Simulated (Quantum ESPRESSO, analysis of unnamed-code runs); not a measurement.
# Vibrations at H_F in LiF (Fm-3m) from displaced atoms (Quantum ESPRESSO)

Aim: the highest vibrational modes at H_F in LiF (Fm-3m), charge 0, from forces under small displacements. Model: a cell of 32 host atoms with 1 F taken out and 1 H put in.

Calculated with Quantum ESPRESSO 7.5; Quantum ESPRESSO plane-wave DFT, LDA, GBRV 1.5 LDA potentials; relaxation and finite-displacement force constants of a defect supercell.

## (1) The starting structure

The cell holds 32 atoms: 16 Li, 15 F and 1 H. Its edges and angles: a = 6.776 Å, b = 6.776 Å, c = 6.776 Å, α = 109.5°, β = 109.5°, γ = 109.5°. It derives from LiF. Nearest the centre at fractional (0.500, 0.500, 0.500): H27 at 0.02 Å, Li12 at 1.94 Å, Li15 at 1.96 Å, Li16 at 1.96 Å, Li6 at 1.96 Å, Li10 at 1.96 Å, Li7 at 1.98 Å, F24 at 2.75 Å.

The host's cell was relaxed beforehand at this level; the supercell's shortest repeat is 6.8 Å, and it is sampled at the zone centre.

## (2) Relaxation

Harmonic modes want a structure without forces; the start is slightly displaced and has no symmetry.

Input file pw.in:

```
&CONTROL
  calculation = 'relax'
  prefix = 'pwscf'
  outdir = './tmp'
  pseudo_dir = './pseudo'
  tprnfor = .true.
  disk_io = 'low'
  nstep = 90
  forc_conv_thr = 0.00047
  etot_conv_thr = 0.0001
/
&SYSTEM
  ibrav = 0
  nat = 32
  ntyp = 3
  ecutwfc = 45
  ecutrho = 360
  nbnd = 85
  occupations = 'smearing'
  smearing = 'fd'
  degauss = 0.00073499
  nosym = .true.
/
&ELECTRONS
  conv_thr = 3d-08
  electron_maxstep = 100
  mixing_beta = 0.5
/
&IONS
  ion_dynamics = 'bfgs'
/
ATOMIC_SPECIES
Li     6.9400 li_lda_v1.4.uspp.F.UPF
F     18.9984 f_lda_v1.4.uspp.F.UPF
H      1.0080 h_lda_v1.4.uspp.F.UPF
CELL_PARAMETERS angstrom
  -3.9118928484    3.9118928484    3.9118928484
   3.9118928484   -3.9118928484    3.9118928484
   3.9118928484    3.9118928484   -3.9118928484
ATOMIC_POSITIONS crystal
Li     0.0000471786   -0.0005232270    0.0005751225
Li    -0.0027729236    0.2463913153    0.7474208216
Li     0.0016258281    0.4991716358    0.5026848106
Li     0.0016233747    0.7494946413    0.2497495467
Li     0.2481599959    0.0001460209    0.7484181818
Li     0.2465454761    0.2504557016    0.4987558874
Li     0.2439966286    0.4928238875    0.2438825769
Li     0.2480900893    0.7500693524   -0.0028807108
Li     0.4948164020   -0.0045246803    0.4999421383
Li     0.5001242519    0.2491844410    0.2488742141
Li     0.4972079903    0.4951903306   -0.0038495860
Li     0.5004857571    0.7469010426    0.7504832598
Li     0.7505766827   -0.0011812481    0.2516332276
Li     0.7503340696    0.2499081260   -0.0000023732
Li     0.7527511560    0.5002564633    0.7477972641
Li     0.7518764638    0.7472625963    0.4986814018
F      0.0052966870    0.0002315810    0.5026054129
F      0.0012485116    0.2488063336    0.2478435516
F      0.0011817673    0.4995105321    0.0009473575
F      0.0014625791    0.7499838671    0.7540372466
F      0.2493557355    0.0006334664    0.2495011961
F      0.2485131925    0.2473477216   -0.0033867801
F      0.2496581467    0.4991856297    0.7539187919
F      0.2474203351    0.7446565596    0.4997167504
F      0.5022234659    0.0015219840   -0.0010745248
F      0.4986660116    0.2506151012    0.7506944026
H      0.5021003345    0.4986996953    0.5024412747
F      0.5004444497    0.7491862299    0.2500937692
F      0.7478419873   -0.0004003286    0.7474858372
F      0.7534878568    0.2504016737    0.5013852882
F      0.7506298322    0.4993021029    0.2512351516
F      0.7511081262    0.7531356471    0.0020068165
K_POINTS gamma
```

On the command line:

```
$ OMP_NUM_THREADS=1 mpirun -n 4 pw.x -in pw.in > pw.out
```

The log of the run:

```text
[shortened: banners, details of potentials and solvers, and blank lines are left out]
     gamma-point specific algorithms are used
     bravais-lattice index     =            0
     lattice parameter (alat)  =      12.8040  a.u.
     unit-cell volume          =    1615.9110 (a.u.)^3
     number of atoms/cell      =           32
     number of atomic types    =            3
     number of electrons       =       154.00
     number of Kohn-Sham states=           85
     kinetic-energy cutoff     =      45.0000  Ry
     charge density cutoff     =     360.0000  Ry
     scf convergence threshold =      3.0E-08
     mixing beta               =       0.5000
     number of iterations used =            8  plain     mixing
     energy convergence thresh.=      1.0E-04
     force convergence thresh. =      4.7E-04
     Exchange-correlation=  SLA  PZ   NOGX NOGC
                           (   1   1   0   0   0   0   0)
     nstep                     =           90
     crystal axes: (cart. coord. in units of alat)
               a(1) = (  -0.577350   0.577350   0.577350 )
               a(2) = (   0.577350  -0.577350   0.577350 )
               a(3) = (   0.577350   0.577350  -0.577350 )
     PseudoPot. # 1 for Li read from file:
     li_lda_v1.4.uspp.F.UPF
     Pseudo is Ultrasoft, Zval =  3.0
     PseudoPot. # 2 for F  read from file:
     f_lda_v1.4.uspp.F.UPF
     Pseudo is Ultrasoft, Zval =  7.0
     PseudoPot. # 3 for H  read from file:
     h_lda_v1.4.uspp.F.UPF
     Pseudo is Ultrasoft, Zval =  1.0
     atomic species   valence    mass     pseudopotential
     Li                3.00     6.94000     Li( 1.00)
     F                 7.00    18.99840     F ( 1.00)
     H                 1.00     1.00800     H ( 1.00)
     No symmetry found
     site n.     atom                  positions (alat units)
         1        Li     tau(   1) = (   0.0000027   0.0006614  -0.0006069  )
         2        Li     tau(   2) = (   0.5753787   0.2876686  -0.2908705  )
         3        Li     tau(   3) = (   0.5774834   0.0029670  -0.0010897  )
         4        Li     tau(   4) = (   0.5759766  -0.2875907   0.2894652  )
[...]
number of k points=     1  Fermi-Dirac smearing, width (Ry)=  0.0007
                       cart. coord. in units 2pi/alat
        k(    1) = (   0.0000000   0.0000000   0.0000000), wk =   2.0000000
     Dense  grid:    93061 G-vectors     FFT dimensions: (  80,  80,  80)
     Smooth grid:    32986 G-vectors     FFT dimensions: (  60,  60,  60)
     starting charge     146.7879, renormalised to     154.0000
     Self-consistent Calculation
     iteration #  1     ecut=    45.00 Ry     beta= 0.50
     total energy              =    -962.49464802 Ry
     estimated scf accuracy    <       0.82950336 Ry
     iteration #  2     ecut=    45.00 Ry     beta= 0.50
     total energy              =    -962.58971609 Ry
     estimated scf accuracy    <       0.09474314 Ry
     iteration #  3     ecut=    45.00 Ry     beta= 0.50
     total energy              =    -962.59272017 Ry
     estimated scf accuracy    <       0.01411688 Ry
[...]
c_bands:  1 eigenvalues not converged
[...]
estimated scf accuracy    <       0.00001613 Ry
     iteration #  8     ecut=    45.00 Ry     beta= 0.50
     total energy              =    -962.59522693 Ry
     estimated scf accuracy    <       0.00000005 Ry
     iteration #  9     ecut=    45.00 Ry     beta= 0.50
     total energy              =    -962.59522695 Ry
     estimated scf accuracy    <       0.00000016 Ry
     iteration # 10     ecut=    45.00 Ry     beta= 0.50
     End of self-consistent calculation
          k = 0.0000 0.0000 0.0000 (  4124 PWs)   bands (ev):
   -38.6132 -38.5504 -38.5406 -38.5313 -38.5239 -38.5152 -38.5084 -38.5054
   -38.5047 -38.4998 -38.4966 -38.4907 -38.4875 -38.4749 -38.4676 -38.4618
   -18.8758 -18.4323 -18.4092 -18.3921 -18.3778 -18.3684 -18.3654 -18.3554
   -18.3398 -18.3327 -18.3259 -18.2825 -18.0992 -18.0338 -18.0219  -2.4952
[...]
the Fermi energy is     6.9145 ev
!    total energy              =    -962.59522699 Ry
     estimated scf accuracy    <          3.4E-09 Ry
     smearing contrib. (-TS)   =       0.00000000 Ry
     internal energy E=F+TS    =    -962.59522699 Ry
     The total energy is F=E-TS. E is the sum of the following terms:
     one-electron contribution =    -408.10555866 Ry
     hartree contribution      =     263.44809058 Ry
     xc contribution           =    -192.22298651 Ry
     ewald contribution        =    -625.71477240 Ry
     convergence has been achieved in  10 iterations
     Forces acting on atoms (cartesian axes, Ry/au):
     atom    1 type  1   force =    -0.00031253   -0.00145616   -0.00037404
     atom    2 type  1   force =     0.00159987    0.00143739    0.00018777
     atom    3 type  1   force =    -0.00100312   -0.00199646    0.00078390
     atom    4 type  1   force =    -0.00003382   -0.00098867   -0.00147172
[...]
Total force =     0.023738     Total SCF correction =     0.000018
     BFGS Geometry Optimization
     Energy error            =      5.6E-04 Ry
     Gradient error          =      6.1E-03 Ry/Bohr
     number of scf cycles    =   1
     number of bfgs steps    =   0
     energy             new  =    -962.5952269863 Ry
     new trust radius        =       0.0069468587 bohr
     new conv_thr            =       0.0000000300 Ry
ATOMIC_POSITIONS (crystal)
Li              -0.0000766103       -0.0005696640        0.0004554940
Li              -0.0026630023        0.2465122260        0.7476262527
Li               0.0015438144        0.4991568088        0.5024819283
Li               0.0014569615        0.7493928109        0.2496803888
[...]
Self-consistent Calculation
[...]
k = 0.0000 0.0000 0.0000 (  4124 PWs)   bands (ev):
[...]
the Fermi energy is     6.9133 ev
!    total energy              =    -962.59768352 Ry
[...]
convergence has been achieved in   5 iterations
     Forces acting on atoms (cartesian axes, Ry/au):
[...]
Total force =     0.001939     Total SCF correction =     0.000035
[...]
number of scf cycles    =  10
     number of bfgs steps    =   9
     energy             old  =    -962.5976724136 Ry
     energy             new  =    -962.5976835243 Ry
     CASE: energy            _new < energy            _old
     new trust radius        =       0.0015849253 bohr
[...]
ATOMIC_POSITIONS (crystal)
[...]
Self-consistent Calculation
     iteration #  1     ecut=    45.00 Ry     beta= 0.50
     total energy              =    -962.59768882 Ry
     estimated scf accuracy    <       0.00000061 Ry
     iteration #  2     ecut=    45.00 Ry     beta= 0.50
     total energy              =    -962.59768886 Ry
     estimated scf accuracy    <       0.00000006 Ry
     iteration #  3     ecut=    45.00 Ry     beta= 0.50
     total energy              =    -962.59768887 Ry
     estimated scf accuracy    <          6.2E-09 Ry
     iteration #  4     ecut=    45.00 Ry     beta= 0.50
     total energy              =    -962.59768887 Ry
     estimated scf accuracy    <          4.7E-10 Ry
     iteration #  5     ecut=    45.00 Ry     beta= 0.50
     End of self-consistent calculation
          k = 0.0000 0.0000 0.0000 (  4124 PWs)   bands (ev):
   -38.6146 -38.5403 -38.5390 -38.5369 -38.5289 -38.5272 -38.5244 -38.5192
   -38.5162 -38.5094 -38.4753 -38.4734 -38.4724 -38.4708 -38.4599 -38.4581
   -18.8779 -18.4044 -18.4022 -18.3627 -18.3611 -18.3599 -18.3580 -18.3575
   -18.3571 -18.3552 -18.3534 -18.3512 -18.1353 -18.0353 -18.0352  -2.4978
[...]
the Fermi energy is     6.9135 ev
!    total energy              =    -962.59768887 Ry
     estimated scf accuracy    <          4.1E-11 Ry
     smearing contrib. (-TS)   =       0.00000000 Ry
     internal energy E=F+TS    =    -962.59768887 Ry
     The total energy is F=E-TS. E is the sum of the following terms:
     one-electron contribution =    -408.17202448 Ry
     hartree contribution      =     263.46009711 Ry
     xc contribution           =    -192.22190620 Ry
     ewald contribution        =    -625.66385529 Ry
     convergence has been achieved in   5 iterations
     Forces acting on atoms (cartesian axes, Ry/au):
     atom    1 type  1   force =    -0.00002327    0.00003883    0.00018551
     atom    2 type  1   force =     0.00014708    0.00038020    0.00027993
     atom    3 type  1   force =    -0.00006650   -0.00007366    0.00001962
     atom    4 type  1   force =    -0.00003761   -0.00003330    0.00003813
[...]
Total force =     0.001792     Total SCF correction =     0.000012
     Energy error            =      5.3E-06 Ry
     Gradient error          =      4.1E-04 Ry/Bohr
     bfgs converged in  11 scf cycles and  10 bfgs steps
     (criteria: energy <  1.0E-04 Ry, force <  4.7E-04 Ry/Bohr)
     End of BFGS Geometry Optimization
     Final energy             =    -962.5976888661 Ry
Begin final coordinates
ATOMIC_POSITIONS (crystal)
Li              -0.0003182567       -0.0011954631       -0.0002319110
Li              -0.0006800262        0.2484778521        0.7493533762
Li               0.0001609977        0.4989994691        0.4999690161
Li              -0.0001463205        0.7488399328        0.2497290832
[...]
End final coordinates
   JOB DONE.
```

Wall time 27 s (4 MPI ranks of Arm Neoverse V1, shared host); peak memory 0.35 GiB; 1.8 min of CPU time.

The steps of the relaxation:

```csv
step,energy less that of the first step (eV)
0,0.0000
1,-0.0071
2,-0.0138
3,-0.0217
4,-0.0291
5,-0.0316
6,-0.0321
7,-0.0327
8,-0.0333
9,-0.0334
10,-0.0335
```

The atoms that moved most (Å):

```csv
atom,dx,dy,dz,length
Li7,0.022,0.009,0.024,0.034
F17,0.005,-0.028,-0.015,0.032
Li9,-0.007,0.005,0.031,0.032
Li15,0.012,0.015,-0.024,0.031
F24,0.008,-0.007,0.027,0.029
Li6,-0.015,0.023,-0.007,0.028
F23,-0.017,-0.014,0.016,0.027
F20,-0.014,-0.018,0.009,0.025
```

Final coordinates:

```
CELL_PARAMETERS angstrom
-3.91189 3.91189 3.91189
3.91189 -3.91189 3.91189
3.91189 3.91189 -3.91189
ATOMIC_POSITIONS crystal
Li 0.99968 0.99880 0.99977
Li 0.99932 0.24848 0.74935
Li 0.00016 0.49900 0.49997
Li 0.99985 0.74884 0.24973
Li 0.24984 0.99889 0.74972
Li 0.24858 0.24761 0.49977
Li 0.24821 0.49868 0.24781
Li 0.25027 0.74942 0.00006
Li 0.49939 0.99845 0.49968
Li 0.50028 0.24735 0.24847
Li 0.49981 0.49901 0.99974
Li 0.50018 0.75055 0.75146
Li 0.74993 0.99891 0.24996
Li 0.74979 0.24916 0.99982
Li 0.75160 0.49879 0.75126
Li 0.75140 0.75029 0.49954
F 0.99973 0.99886 0.49957
F 0.99943 0.24867 0.24948
F 0.99980 0.49884 0.99956
F 0.00030 0.74926 0.74991
F 0.24990 0.99851 0.24975
F 0.24965 0.24877 0.99943
F 0.24992 0.49905 0.75006
F 0.24989 0.74911 0.49979
F 0.50002 0.99896 0.99979
F 0.49984 0.24865 0.74990
H 0.50014 0.49891 0.49978
F 0.49955 0.74875 0.24937
F 0.74985 0.99906 0.74997
F 0.74992 0.24844 0.49966
F 0.74989 0.49881 0.24940
F 0.74998 0.74894 0.00009
```

First to last step the energy falls by 0.033 eV; the largest move, 0.034 Å, is that of Li7.

## (3) Displaced atoms

Forces at +u and −u give one row of force constants by a central difference; the threshold is tighter, since small differences of forces are read.

7 atoms, the light atom and those nearest to it (Li6, Li7, Li10, Li12, Li15, Li16 and H27) are moved by ±0.015 Å along x, y and z, one at a time: 42 runs. The first:

Input file pw.in:

```
&CONTROL
  calculation = 'scf'
  prefix = 'pwscf'
  outdir = './tmp'
  pseudo_dir = './pseudo'
  tprnfor = .true.
  disk_io = 'low'
/
&SYSTEM
  ibrav = 0
  nat = 32
  ntyp = 3
  ecutwfc = 45
  ecutrho = 360
  nbnd = 85
  occupations = 'smearing'
  smearing = 'fd'
  degauss = 0.00073499
  nosym = .true.
/
&ELECTRONS
  conv_thr = 6d-10
  electron_maxstep = 100
  mixing_beta = 0.5
  startingpot = 'file'
  startingwfc = 'file'
/
ATOMIC_SPECIES
Li     6.9400 li_lda_v1.4.uspp.F.UPF
F     18.9984 f_lda_v1.4.uspp.F.UPF
H      1.0080 h_lda_v1.4.uspp.F.UPF
CELL_PARAMETERS angstrom
  -3.9118928484    3.9118928484    3.9118928484
   3.9118928484   -3.9118928484    3.9118928484
   3.9118928484    3.9118928484   -3.9118928484
ATOMIC_POSITIONS crystal
Li    -0.0003182567   -0.0011954631   -0.0002319110
Li    -0.0006800262    0.2484778521    0.7493533762
[... 3 atom lines left out ...]
Li     0.2485846246    0.2495307575    0.5016846206
Li     0.2482079086    0.4986794318    0.2478072622
[... 4 atom lines left out ...]
Li     0.5001799556    0.7505489097    0.7514574596
[... 2 atom lines left out ...]
Li     0.7516038055    0.4987933042    0.7512608457
Li     0.7514025627    0.7502938934    0.4995424203
[... 10 atom lines left out ...]
H      0.5001449020    0.4989120352    0.4997829443
[... 4 atom lines left out ...]
F      0.7499767566    0.7489389029    0.0000888253
K_POINTS gamma
```

The log of the run:

```text
[shortened: banners, details of potentials and solvers, and blank lines are left out]
[banner, memory and clock lines left out]
     gamma-point specific algorithms are used
     bravais-lattice index     =            0
     lattice parameter (alat)  =      12.8040  a.u.
     unit-cell volume          =    1615.9110 (a.u.)^3
     number of atoms/cell      =           32
     number of atomic types    =            3
     number of electrons       =       154.00
     number of Kohn-Sham states=           85
     kinetic-energy cutoff     =      45.0000  Ry
     charge density cutoff     =     360.0000  Ry
     scf convergence threshold =      6.0E-10
     mixing beta               =       0.5000
     number of iterations used =            8  plain     mixing
     Exchange-correlation=  SLA  PZ   NOGX NOGC
                           (   1   1   0   0   0   0   0)
     crystal axes: (cart. coord. in units of alat)
               a(1) = (  -0.577350   0.577350   0.577350 )
[...]
The initial density is read from file :
     ./tmp/pwscf.save/charge-density
     Self-consistent Calculation
     iteration #  1     ecut=    45.00 Ry     beta= 0.50
     total energy              =    -962.59810515 Ry
     estimated scf accuracy    <       0.00780565 Ry
     iteration #  2     ecut=    45.00 Ry     beta= 0.50
[...]
total energy              =    -962.59765310 Ry
     estimated scf accuracy    <          1.3E-09 Ry
     iteration #  9     ecut=    45.00 Ry     beta= 0.50
[...]
k = 0.0000 0.0000 0.0000 (  4124 PWs)   bands (ev):
   -38.6148 -38.5415 -38.5389 -38.5369 -38.5292 -38.5281 -38.5270 -38.5187
[...]
the Fermi energy is     6.9135 ev
!    total energy              =    -962.59765310 Ry
     estimated scf accuracy    <          4.2E-11 Ry
[...]
convergence has been achieved in   9 iterations
     Forces acting on atoms (cartesian axes, Ry/au):
     atom    1 type  1   force =     0.00011197    0.00040058    0.00017691
[...]
Total force =     0.003340     Total SCF correction =     0.000021
```

The job ended after 3.7 s (4 MPI ranks; peak memory 0.34 GiB; 14 s of CPU time).

Force on H27 when it is itself moved (eV/Å):

```csv
move,Fx,Fy,Fz
−x,0.0561,-0.0020,-0.0028
+x,-0.0551,-0.0020,-0.0028
−y,0.0005,0.0535,-0.0028
+y,0.0005,-0.0575,-0.0027
−z,0.0005,-0.0020,0.0530
+z,0.0005,-0.0020,-0.0585
```

The 42 runs took 2.5 min together.

## (4) The modes

The force constants among the moved atoms are symmetrised, corrected on the diagonal by the sum over all atoms, weighted by the masses and diagonalised.

Frequencies (cm⁻¹): 348, 348, 348, 350, 350, 351, 383, 384, 406, 406, 406, 425, 425, 426, 467, 467, 467, 517, 1003, 1004, 1005.

The highest, neighbours within 1.3 cm⁻¹ together:

```csv
mode (cm⁻¹),modes,mostly on,share
1004,3,H27,0.99
517,1,6 Li atoms,1.00
467,3,6 Li atoms,1.00
425,3,6 Li atoms,1.00
```

With one mass changed (modes that lie mostly on that atom and can be followed):

```csv
atom,new mass (u),mode (cm⁻¹),with the new mass (cm⁻¹),old over new
H27,2.014,1005,715,1.405
H27,2.014,1004,714,1.405
H27,2.014,1003,714,1.405
```

## (5) Results

| Item | Value |
| --- | --- |
| atoms displaced | 7 |
| highest modes | 1004 (3 modes), 517, 467 (3 modes), 425 (3 modes) cm⁻¹ |
| highest mode lies on | H27, share 0.99 |

In words: The highest mode lies at 1004 cm⁻¹, with a share of 0.99 on H27. In the relaxed cell the nearest neighbours of H27 are Li6 at 1.97 Å, Li16 at 1.97 Å and Li10 at 1.97 Å. Whether the electrons beyond those of H⁺ bind to the hydrogen or fill the cell's lowest conduction state wasn't tested here. A mass of 2.01 u on H27 moves the 1005 cm⁻¹ mode to 715 cm⁻¹, a ratio of 1.405 against 1.414 for the atom alone on a fixed wall. The host's spectrum isn't part of this session; modes inside it are discrete here only because the other atoms are held. The runs told in this session's steps took 2.9 min of wall time together, on 4 MPI ranks. Limits: harmonic modes at zero temperature, one cell at the zone centre, and LDA's own bond lengths, which move frequencies by a few per cent; hydrogen in a bridge or a short hydrogen bond is strongly anharmonic, and modes on the outer displaced atoms depend on the cut.

[Logs are printed without paths, hosts, clocks, repeated set-up lines and the standing remarks that a program may print on its own settings, such as how far it seeks lower states.]

[Hosts, paths, dates, database ids (printed as entryN), source tags and the programs' standing remarks are cut or masked in the printed files.]
